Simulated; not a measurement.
**Resistivity from frozen vibrations: Ru(0001) with 2 thermally displaced layers, 2x2**

Wanted: the phonon-limited resistivity of Ru at 80 K by the Landauer route.

Main program and level: unnamed code; plane-wave DFT, PBE, PAW files; ballistic transport by layer matching (Landauer), zero bias; PAW set soft_1.

### 1. The structure

The cell holds 48 atoms: 48 Ru. Cell: a = 5.412 Å, b = 5.412 Å, c = 25.691 Å, α = 90.0°, β = 90.0°, γ = 120.0°. It derives from Ru. Regions: lead, 40 atoms (40 Ru); scattering region, 8 atoms (8 Ru). The structure is stacked along c, and the current runs across the ab planes.

### 2. With 2 displaced layers

Each atom of 2 layers is moved at random, by amounts drawn from a normal law 0.0259 Å wide in each direction from the Debye model (600 K) at 80 K. The layers about the cell's end stay perfect and serve as the lead. Disorder leaves little or no symmetry, which makes such runs dear. Energies from -0.05 to 0.05 eV in steps of 0.05 eV are too few for the program's thermal sum, so it prints no conductance; for a metal the transmission near the Fermi level serves, at a fraction of the cost.

Input file input.yaml:

```yaml
crystal:
  lattice:
    - [5.4116, 0.0, 0.0]
    - [-2.7058, 4.6865830751, 0.0]
    - [0.0, 0.0, 25.6914]
  atoms:
    - { symbol: Ru, position: [0.1666666667, 0.3333333333, 0.0416666667] }
    - { symbol: Ru, position: [0.1666666667, 0.8333333333, 0.0416666667] }
    - { symbol: Ru, position: [0.6666666667, 0.3333333333, 0.0416666667] }
    - { symbol: Ru, position: [0.6666666667, 0.8333333333, 0.0416666667] }
    - { symbol: Ru, position: [0.3333333333, 0.1666666667, 0.125] }
    - { symbol: Ru, position: [0.3333333333, 0.6666666667, 0.125] }
    - { symbol: Ru, position: [0.8333333333, 0.1666666667, 0.125] }
    - { symbol: Ru, position: [0.8333333333, 0.6666666667, 0.125] }
    - { symbol: Ru, position: [0.1666666667, 0.3333333333, 0.2083333333] }
    - { symbol: Ru, position: [0.1666666667, 0.8333333333, 0.2083333333] }
    - { symbol: Ru, position: [0.6666666667, 0.3333333333, 0.2083333333] }
    - { symbol: Ru, position: [0.6666666667, 0.8333333333, 0.2083333333] }
    - { symbol: Ru, position: [0.3333333333, 0.1666666667, 0.2916666667] }
    - { symbol: Ru, position: [0.3333333333, 0.6666666667, 0.2916666667] }
    - { symbol: Ru, position: [0.8333333333, 0.1666666667, 0.2916666667] }
    - { symbol: Ru, position: [0.8333333333, 0.6666666667, 0.2916666667] }
    - { symbol: Ru, position: [0.1666666667, 0.3333333333, 0.375] }
    - { symbol: Ru, position: [0.1666666667, 0.8333333333, 0.375] }
    - { symbol: Ru, position: [0.6666666667, 0.3333333333, 0.375] }
    - { symbol: Ru, position: [0.6666666667, 0.8333333333, 0.375] }
    - { symbol: Ru, position: [0.3372516314, 0.1741761867, 0.4595671756] }
    - { symbol: Ru, position: [0.3300698209, 0.6650210612, 0.4578020214] }
    - { symbol: Ru, position: [0.8359034206, 0.1663570378, 0.4590857814] }
    - { symbol: Ru, position: [0.8288237151, 0.6753182943, 0.458236183] }
    - { symbol: Ru, position: [0.1695436885, 0.3325791142, 0.5412847447] }
    - { symbol: Ru, position: [0.1711584249, 0.8378868998, 0.5414626284] }
    - { symbol: Ru, position: [0.6678293816, 0.3371202624, 0.5407898441] }
    - { symbol: Ru, position: [0.6605143241, 0.8355147119, 0.5409911068] }
    - { symbol: Ru, position: [0.3333333333, 0.1666666667, 0.625] }
    - { symbol: Ru, position: [0.3333333333, 0.6666666667, 0.625] }
    - { symbol: Ru, position: [0.8333333333, 0.1666666667, 0.625] }
    - { symbol: Ru, position: [0.8333333333, 0.6666666667, 0.625] }
    - { symbol: Ru, position: [0.1666666667, 0.3333333333, 0.7083333333] }
    - { symbol: Ru, position: [0.1666666667, 0.8333333333, 0.7083333333] }
    - { symbol: Ru, position: [0.6666666667, 0.3333333333, 0.7083333333] }
    - { symbol: Ru, position: [0.6666666667, 0.8333333333, 0.7083333333] }
    - { symbol: Ru, position: [0.3333333333, 0.1666666667, 0.7916666667] }
    - { symbol: Ru, position: [0.3333333333, 0.6666666667, 0.7916666667] }
    - { symbol: Ru, position: [0.8333333333, 0.1666666667, 0.7916666667] }
    - { symbol: Ru, position: [0.8333333333, 0.6666666667, 0.7916666667] }
    - { symbol: Ru, position: [0.1666666667, 0.3333333333, 0.875] }
    - { symbol: Ru, position: [0.1666666667, 0.8333333333, 0.875] }
    - { symbol: Ru, position: [0.6666666667, 0.3333333333, 0.875] }
    - { symbol: Ru, position: [0.6666666667, 0.8333333333, 0.875] }
    - { symbol: Ru, position: [0.3333333333, 0.1666666667, 0.9583333333] }
    - { symbol: Ru, position: [0.3333333333, 0.6666666667, 0.9583333333] }
    - { symbol: Ru, position: [0.8333333333, 0.1666666667, 0.9583333333] }
    - { symbol: Ru, position: [0.8333333333, 0.6666666667, 0.9583333333] }
kpoints:
  mp_grid: { grid: [5, 5, 1] }
hamiltonian:
  xc: pbe
  pseudopotentials: { kind: paw, paw: { folder: soft_1 } }
scf:
  occupations: { method: fermi_dirac, width: 0.1 }
output:
  transmission:
    leads: [[0, 8]]
    kmesh: [10, 10]
    e_range: [-0.05, 0.05]
    de: 0.05
  write_potential: true
  write_density: true
  volumetric_format: npy
```

Run with:

```
$ dft run input.yaml --threads 4 --pin off --max-ram 15360MiB --backend cpu --events-out ev --progress --plain --runs-dir out
```

Numbers of over 12 decimals in the logs are rounded to 6 here.

The program printed:

```text
Engine: dft, aarch64-unknown-linux-gnu
Pseudopotentials: kind: paw
Pseudopotential: Ru, paw, valence charge 16, recommended cutoff 420 eV (normal), soft_1/Ru.paw
Functional definition: PBE
  parameter kappa = 0.804
  parameter beta = 0.066725
  exchange = pbe_x(kappa = kappa, mu = beta*pi^2/3)
  correlation = pbe_c(beta = beta)
Crystal: 48 atoms, lattice volume = 651.583 Å³
Basis set: ecut = 420 eV, 12691 PW (Γ)
Bands: 461, of which v1, the nominal top of the filled ones, is band 384 counted from 1 (383 counted from 0)
Symmetry: 1 space group operations
Space group: P1 (ITA 1), of the structure as read, at distance tolerance 8.7e-5 Å
k-points: 13 of 25 (time reversal used)
Non-local potential: Ru, projectors of the file, l = 0: 3, l = 1: 2, l = 2: 2, l = 3: 1
PAW form: soft (Blöchl's): semilocal exchange-correlation on the pseudo side does not see the compensation charge
PAW one-centre angular grid: Ru, 590 points (default); XC on 64 Gauss nodes
Initial density: superposition of atomic densities (chi_scale 0.1, normalization cell)
Initial wavefunctions: pseudopotential atomic-orbital guess
Functional: x = pbe(κ = 0.804, μ = 0.219515), c = pbe(β = 0.066725)
SCF iter   1: F=—  HF=-282209.024490 eV  |F-HF|=—  |Δ(HF+E_count)|=         —  Δρ=1.22e-1  dr2=9.34e1  ethr=3.10e-3  ⟨swp⟩=5.0  Hψ=19322  notcnv=0  defer=3
preconditioner: auto → Kerker (q_TF=auto, 2.804 Å⁻¹)  [metal: Δε(μ)=0.078 eV  Ē_g=5.263 eV  σ=0.100 eV  W_gap=0.19  n_scr=268 (ndim 8)  ℏωp=28.5 eV  f_vac=0.000  D(μ)=40.29/eV (n_scr^D=392)]
SCF iter   2: F=—  HF=-282185.561234 eV  |F-HF|=—  |Δ(HF+E_count)|=    2.35e1  Δρ=5.91e-2  dr2=2.12e1  ethr=3.10e-3  ⟨swp⟩=2.8  Hψ=12089  notcnv=0  defer=56
SCF iter   3: F=—  HF=-282179.224646 eV  |F-HF|=—  |Δ(HF+E_count)|=    6.34e0  Δρ=9.53e-3  dr2=2.65e-1  ethr=2.76e-3  ⟨swp⟩=2.0  Hψ=9310  notcnv=0  defer=56
SCF iter   4: F=—  HF=-282179.275854 eV  |F-HF|=—  |Δ(HF+E_count)|=   5.12e-2  Δρ=1.07e-3  dr2=4.48e-3  ethr=3.45e-5  ⟨swp⟩=2.1  Hψ=11253  notcnv=0  defer=56
SCF iter   5: F=—  HF=-282179.276672 eV  |F-HF|=—  |Δ(HF+E_count)|=   8.18e-4  Δρ=2.19e-4  dr2=1.76e-4  ethr=5.83e-7  ⟨swp⟩=3.0  Hψ=13331  notcnv=0  defer=56
SCF iter   6: F=—  HF=-282179.276673 eV  |F-HF|=—  |Δ(HF+E_count)|=   8.11e-7  Δρ=4.82e-5  dr2=1.10e-5  ethr=2.29e-8  ⟨swp⟩=2.6  Hψ=10836  notcnv=0  defer=56
SCF iter   7: F=—  HF=-282179.278010 eV  |F-HF|=—  |Δ(HF+E_count)|=   1.34e-3  Δρ=1.09e-5  dr2=6.56e-7  ethr=1.44e-9  ⟨swp⟩=2.0  Hψ=8431  notcnv=0  defer=56
SCF iter   8: F=-282179.278010 eV  HF=-282179.278010 eV  |F-HF|=1.33e-8  |Δ(HF+E_count)|=   1.12e-7  Δρ=1.62e-6  dr2=2.14e-8  ethr=1.30e-11  ⟨swp⟩=8.2  Hψ=13895  notcnv=0
SCF 1 converged in 8 iterations: F = -282179.278010 eV  dr2 = 2.14e-8
  greatest PAW one-centre occupation: 1.000 electrons in one spin orbital (limit 2), on the Ru atom at site 20 (counted from 0), in its partial waves of l = 0
transmission: 251 of 2496 steps passed
transmission: 500 of 2496 steps passed
[...]
transmission: 2496 of 2496 steps passed
SCF converged after 8 iterations
Free energy (F): -282179.278010 eV
Harris-Foulkes:  -282179.278010 eV  (|F-HF|=1.33e-8)
Internal energy: -282177.751681 eV  (E = F + TS)
E sigma→0 (E₀):  -282178.514845 eV
Entropy (-TS):   -1.526329 eV (-31.799 meV/atom)
Fermi energy:    23.336307 eV
--- Per-component energies (eV) ---
  E_band       = -2694.629873
  E_kinetic    = 22101.086635
  E_local      = -60953.724502  (includes V_loc(G=0)·N_el)
  E_nonlocal   = 19798.252205
  E_hartree    = 20208.915747
  E_xc         = -8167.823221
  E_vxc        = -10329.834676  (∫ρ·V_xc dr)
  E_paw        = -168071.563559  (= ΣΔE_a)
  E_vpaw       = -13728.277426  (= ΣTr[D̂ρ^β])
  E_aug_tail   = 0.030012  (compensation charges beyond the density's cutoff)
  E_ewald      = -107092.924998
  E_smearing   = -1.526329  (= −TS)
  E_closure    = -0.000000  (closes the sum)
  Σ components = -282179.278010   (vs F -282179.278010, Δ=0.00e0)
--- Band table (eV; the first three rows and the last of 13) ---
  k-point 0: bands = [... 380 lower, 23.8813, 23.8841, 24.3599, 24.3617, 24.3748, 24.3779, 24.4981, 24.5139, ... 73 higher]
  k-point 1: bands = [... 380 lower, 23.4796, 23.4892, 23.4965, 23.8229, 23.8397, 24.0167, 24.0328, 24.1098, ... 73 higher]
  k-point 2: bands = [... 380 lower, 22.9574, 23.0078, 23.0181, 23.0949, 23.1705, 23.1812, 23.3617, 23.3717, ... 73 higher]
  k-point 12: bands = [... 380 lower, 23.0918, 23.1141, 23.1351, 23.3183, 23.3334, 23.3666, 23.3710, 23.3782, ... 73 higher]
--- Transmission ---
  basis      : 223 plane waves across, 48 finite elements along
  points     : 52, standing for a mesh of 10 x 10
  energies   : 3 from -0.050000 to 0.050000 eV about the Fermi level, 0.050000 eV apart; the leads are filled to 0.000000 eV, and channels, transmission and decay are at 0.000000 eV
  crystal 0  : Ru8, at the sites [0, 8], period 4.2819 Å, over 21.41 Å; its Hamiltonian steps by up to 0.5 meV
    offset         : up to 0.0000 Å between an atom of the period and one for which it stands
    channels       : 5.160000e0 a spin
    conductance    : none, the energies end too early or step too widely for 300 K: set another output.transmission.e_range or a lower de, or, where they end at an eighth of basis.ecutwfc, a higher one
  junction   : crystal 0 to crystal 0, 0.70 to 22.11 Å
    transmission   : 5.099866e0 a spin
    conductance    : none, the energies end too early or step too widely for 300 K: set another output.transmission.e_range or a lower de, or, where they end at an eighth of basis.ecutwfc, a higher one
```

Wall time 11 min (4 threads of Arm Neoverse V1, shared host); peak memory 6.5 GiB; 39 min of CPU time.

The column dr2 measures how far the density is from self-consistency, as an energy; F and HF (Harris–Foulkes) agree once it is small.

Numbers from this step:

```
free energy                                    : -282179.2780 eV
energy at zero smearing                        : -282178.5148 eV
Fermi energy                                   : 23.34 eV
cell area                                      : 25.36 Å²
transmission per spin nearest the Fermi level  : 5.100
open channels per spin nearest the Fermi level : 5.16
step of the lead's potential                   : 0.5 meV
```

Per spin. The transmission, zone mean by energy, zero at the Fermi level:

```
energy (eV)  transmission, zone mean
    -0.0500                     5.11
     0.0000                     5.10
     0.0500                     5.51
```

Per spin. The open channels, zone mean, lead by energy, zero at the Fermi level:

```
energy (eV)  open channels, zone mean, lead
    -0.0500                            5.16
     0.0000                            5.16
     0.0500                            5.64
```

Transmission over k1 and k2. At 0.0000 eV from the Fermi level.

Ten even steps from '_' (2.0) to '@' (11.9):
```
....::::::....______
__::::::::::::..____
__::::==**==::::..__
..::::**@@@@**::::..
--..::==@@@@@@==::..
....::::**@@@@**::::
____..::::==**==::::
______..::::::::::::
..______....::::::..
--........--........
```
Columns: k1 (b1) from -0.5 to 0.4; rows upwards: k2 (b2) from -0.5 to 0.4.

Open channels over k1 and k2. At 0.0000 eV from the Fermi level.

Values, 10 rows by 10 columns:
```
 4.0  4.0  5.0  5.0  5.0  4.0  4.0  3.0  2.0  3.0
 3.0  5.0  5.0  5.0  5.0  5.0  5.0  3.0  2.0  2.0
 3.0  5.0  5.0  7.0  9.0  7.0  5.0  5.0  3.0  3.0
 4.0  5.0  5.0  9.0 12.0 12.0  9.0  5.0  5.0  4.0
 6.0  4.0  5.0  7.0 12.0 12.0 12.0  7.0  5.0  4.0
 4.0  4.0  5.0  5.0  9.0 12.0 12.0  9.0  5.0  5.0
 3.0  3.0  3.0  5.0  5.0  7.0  9.0  7.0  5.0  5.0
 3.0  2.0  2.0  3.0  5.0  5.0  5.0  5.0  5.0  5.0
 4.0  3.0  2.0  3.0  4.0  4.0  5.0  5.0  5.0  4.0
 6.0  4.0  3.0  3.0  4.0  6.0  4.0  3.0  3.0  4.0
```
Columns: k1 (b1) from -0.5 to 0.4; rows upwards: k2 (b2) from -0.5 to 0.4.

Over the solved energies the transmission per spin lies between 5.10 and 5.51, out of 5.32 channels of the lead on average (up to 5.64).

### 3. With 6 displaced layers

Each atom of 6 layers is moved at random, by amounts drawn from a normal law 0.0259 Å wide in each direction from the Debye model (600 K) at 80 K. A fresh draw is used; the growth of the resistance with length is what counts.

System of this step: Ru(0001) with 6 thermally displaced layers, 2x2. The cell holds 64 atoms: 64 Ru. Cell: a = 5.412 Å, b = 5.412 Å, c = 34.255 Å, α = 90.0°, β = 90.0°, γ = 120.0°. It derives from Ru. Regions: lead, 40 atoms (40 Ru); scattering region, 24 atoms (24 Ru). The structure is stacked along c, and the current runs across the ab planes.

Input file input.yaml:

```yaml
crystal:
  lattice:
    - [5.4116, 0.0, 0.0]
    - [-2.7058, 4.6865830751, 0.0]
    - [0.0, 0.0, 34.2552]
  atoms:
    - { symbol: Ru, position: [0.1666666667, 0.3333333333, 0.03125] }
    - { symbol: Ru, position: [0.1666666667, 0.8333333333, 0.03125] }
    - { symbol: Ru, position: [0.6666666667, 0.3333333333, 0.03125] }
    - { symbol: Ru, position: [0.6666666667, 0.8333333333, 0.03125] }
    - { symbol: Ru, position: [0.3333333333, 0.1666666667, 0.09375] }
    - { symbol: Ru, position: [0.3333333333, 0.6666666667, 0.09375] }
    - { symbol: Ru, position: [0.8333333333, 0.1666666667, 0.09375] }
    - { symbol: Ru, position: [0.8333333333, 0.6666666667, 0.09375] }
    - { symbol: Ru, position: [0.1666666667, 0.3333333333, 0.15625] }
    - { symbol: Ru, position: [0.1666666667, 0.8333333333, 0.15625] }
    - { symbol: Ru, position: [0.6666666667, 0.3333333333, 0.15625] }
    - { symbol: Ru, position: [0.6666666667, 0.8333333333, 0.15625] }
    - { symbol: Ru, position: [0.3333333333, 0.1666666667, 0.21875] }
    - { symbol: Ru, position: [0.3333333333, 0.6666666667, 0.21875] }
    - { symbol: Ru, position: [0.8333333333, 0.1666666667, 0.21875] }
    - { symbol: Ru, position: [0.8333333333, 0.6666666667, 0.21875] }
    - { symbol: Ru, position: [0.1666666667, 0.3333333333, 0.28125] }
    - { symbol: Ru, position: [0.1666666667, 0.8333333333, 0.28125] }
    - { symbol: Ru, position: [0.6666666667, 0.3333333333, 0.28125] }
    - { symbol: Ru, position: [0.6666666667, 0.8333333333, 0.28125] }
    - { symbol: Ru, position: [0.3219007798, 0.1621708672, 0.34339669] }
    - { symbol: Ru, position: [0.3235052159, 0.65842419, 0.343777683] }
    - { symbol: Ru, position: [0.836980957, 0.1653791409, 0.3431881495] }
    - { symbol: Ru, position: [0.8371552417, 0.6706277672, 0.3435233163] }
    - { symbol: Ru, position: [0.1721514781, 0.3390928541, 0.4060936267] }
    - { symbol: Ru, position: [0.1637357542, 0.8352533141, 0.406437042] }
    - { symbol: Ru, position: [0.6683748992, 0.3262389391, 0.4057500948] }
    - { symbol: Ru, position: [0.6578696116, 0.8237568356, 0.4063455321] }
    - { symbol: Ru, position: [0.3338176594, 0.162586528, 0.4697969751] }
    - { symbol: Ru, position: [0.3389968697, 0.6701314982, 0.4690535241] }
    - { symbol: Ru, position: [0.8342260508, 0.1593105002, 0.4692138764] }
    - { symbol: Ru, position: [0.8313349925, 0.6569040323, 0.469012211] }
    - { symbol: Ru, position: [0.1676270149, 0.337649473, 0.5309182509] }
    - { symbol: Ru, position: [0.1675261622, 0.8352268101, 0.5305879092] }
    - { symbol: Ru, position: [0.6692398082, 0.3327536499, 0.5316221128] }
    - { symbol: Ru, position: [0.6671702085, 0.8393321324, 0.5317072819] }
    - { symbol: Ru, position: [0.3342269354, 0.1701567961, 0.5947018529] }
    - { symbol: Ru, position: [0.3375549935, 0.6579762275, 0.5944172817] }
    - { symbol: Ru, position: [0.8352984909, 0.1661482988, 0.5929893784] }
    - { symbol: Ru, position: [0.8358621272, 0.659698427, 0.5941783759] }
    - { symbol: Ru, position: [0.1684760024, 0.32449879, 0.6560214219] }
    - { symbol: Ru, position: [0.1610788338, 0.8346811785, 0.6573942401] }
    - { symbol: Ru, position: [0.6714349579, 0.3235132854, 0.6558155768] }
    - { symbol: Ru, position: [0.6743928252, 0.8420557838, 0.6565682607] }
    - { symbol: Ru, position: [0.3333333333, 0.1666666667, 0.71875] }
    - { symbol: Ru, position: [0.3333333333, 0.6666666667, 0.71875] }
    - { symbol: Ru, position: [0.8333333333, 0.1666666667, 0.71875] }
    - { symbol: Ru, position: [0.8333333333, 0.6666666667, 0.71875] }
    - { symbol: Ru, position: [0.1666666667, 0.3333333333, 0.78125] }
    - { symbol: Ru, position: [0.1666666667, 0.8333333333, 0.78125] }
    - { symbol: Ru, position: [0.6666666667, 0.3333333333, 0.78125] }
    - { symbol: Ru, position: [0.6666666667, 0.8333333333, 0.78125] }
    - { symbol: Ru, position: [0.3333333333, 0.1666666667, 0.84375] }
    - { symbol: Ru, position: [0.3333333333, 0.6666666667, 0.84375] }
    - { symbol: Ru, position: [0.8333333333, 0.1666666667, 0.84375] }
    - { symbol: Ru, position: [0.8333333333, 0.6666666667, 0.84375] }
    - { symbol: Ru, position: [0.1666666667, 0.3333333333, 0.90625] }
    - { symbol: Ru, position: [0.1666666667, 0.8333333333, 0.90625] }
    - { symbol: Ru, position: [0.6666666667, 0.3333333333, 0.90625] }
    - { symbol: Ru, position: [0.6666666667, 0.8333333333, 0.90625] }
    - { symbol: Ru, position: [0.3333333333, 0.1666666667, 0.96875] }
    - { symbol: Ru, position: [0.3333333333, 0.6666666667, 0.96875] }
    - { symbol: Ru, position: [0.8333333333, 0.1666666667, 0.96875] }
    - { symbol: Ru, position: [0.8333333333, 0.6666666667, 0.96875] }
kpoints:
  mp_grid: { grid: [5, 5, 1] }
hamiltonian:
  xc: pbe
  pseudopotentials: { kind: paw, paw: { folder: soft_1 } }
scf:
  occupations: { method: fermi_dirac, width: 0.1 }
output:
  transmission:
    leads: [[0, 8]]
    kmesh: [10, 10]
    e_range: [-0.05, 0.05]
    de: 0.05
  write_potential: true
  write_density: true
  volumetric_format: npy
```

The program printed:

```text
[...]
Crystal: 64 atoms, lattice volume = 868.777 Å³
Basis set: ecut = 420 eV, 16909 PW (Γ)
Bands: 615, of which v1, the nominal top of the filled ones, is band 512 counted from 1 (511 counted from 0)
Symmetry: 1 space group operations
[...]
k-points: 13 of 25 (time reversal used)
[...]
SCF iter   1: F=—  HF=-376278.565905 eV  |F-HF|=—  |Δ(HF+E_count)|=         —  Δρ=1.22e-1  dr2=1.24e2  ethr=3.10e-3  ⟨swp⟩=5.0  Hψ=26012  notcnv=0  defer=2
[...]
SCF iter   8: F=-376238.967749 eV  HF=-376238.967749 eV  |F-HF|=6.20e-8  |Δ(HF+E_count)|=   1.32e-7  Δρ=1.95e-6  dr2=7.65e-8  ethr=9.77e-12  ⟨swp⟩=8.2  Hψ=19368  notcnv=0
SCF 1 converged in 8 iterations: F = -376238.967749 eV  dr2 = 7.65e-8
[...]
transmission: 329 of 3276 steps passed
transmission: 656 of 3276 steps passed
[...]
transmission: 3276 of 3276 steps passed
SCF converged after 8 iterations
Free energy (F): -376238.967749 eV
[...]
Internal energy: -376236.882062 eV  (E = F + TS)
E sigma→0 (E₀):  -376237.924905 eV
Entropy (-TS):   -2.085687 eV (-32.589 meV/atom)
Fermi energy:    23.365788 eV
[...]
--- Band table (eV; the first three rows and the last of 13) ---
  k-point 0: bands = [... 508 lower, 24.1096, 24.1165, 24.1205, 24.1230, 24.1367, 24.1404, 24.2696, 24.2753, ... 99 higher]
  k-point 1: bands = [... 508 lower, 23.5008, 23.8307, 23.8382, 23.8744, 23.8774, 23.8898, 23.9003, 23.9077, ... 99 higher]
  k-point 2: bands = [... 508 lower, 23.0478, 23.1022, 23.1460, 23.1532, 23.2139, 23.2321, 23.3749, 23.3938, ... 99 higher]
  k-point 12: bands = [... 508 lower, 23.2590, 23.2640, 23.2699, 23.2834, 23.2947, 23.3915, 23.3996, 23.4068, ... 99 higher]
--- Transmission ---
  basis      : 223 plane waves across, 63 finite elements along
  points     : 52, standing for a mesh of 10 x 10
[...]
channels       : 5.280000e0 a spin
[...]
junction   : crystal 0 to crystal 0, 0.70 to 30.67 Å
    transmission   : 4.987675e0 a spin
[...]
```

Wall time 18 min (4 threads); peak memory 10 GiB.

This step gave:

- free energy: -376238.9677 eV
- energy at zero smearing: -376237.9249 eV
- Fermi energy: 23.37 eV
- transmission per spin nearest the Fermi level: 4.988
- open channels per spin nearest the Fermi level: 5.28
- step of the lead's potential: 3.3 meV

Per spin. The transmission, zone mean by energy, zero at the Fermi level:

```
energy (eV)  transmission, zone mean
    -0.0500                     4.94
     0.0000                     4.99
     0.0500                     5.38
```

Over the solved energies the transmission per spin lies between 4.94 and 5.38, out of 5.5 channels of the lead on average (up to 6.06).

[end of part 1 of 2]

[Logs are printed without paths, hosts, clocks, repeated set-up lines and the standing remarks that a program may print on its own settings, such as how far it seeks lower states.]

[Hosts, paths, dates, database ids (printed as entryN), source tags and the programs' standing remarks are cut or masked in the printed files.]
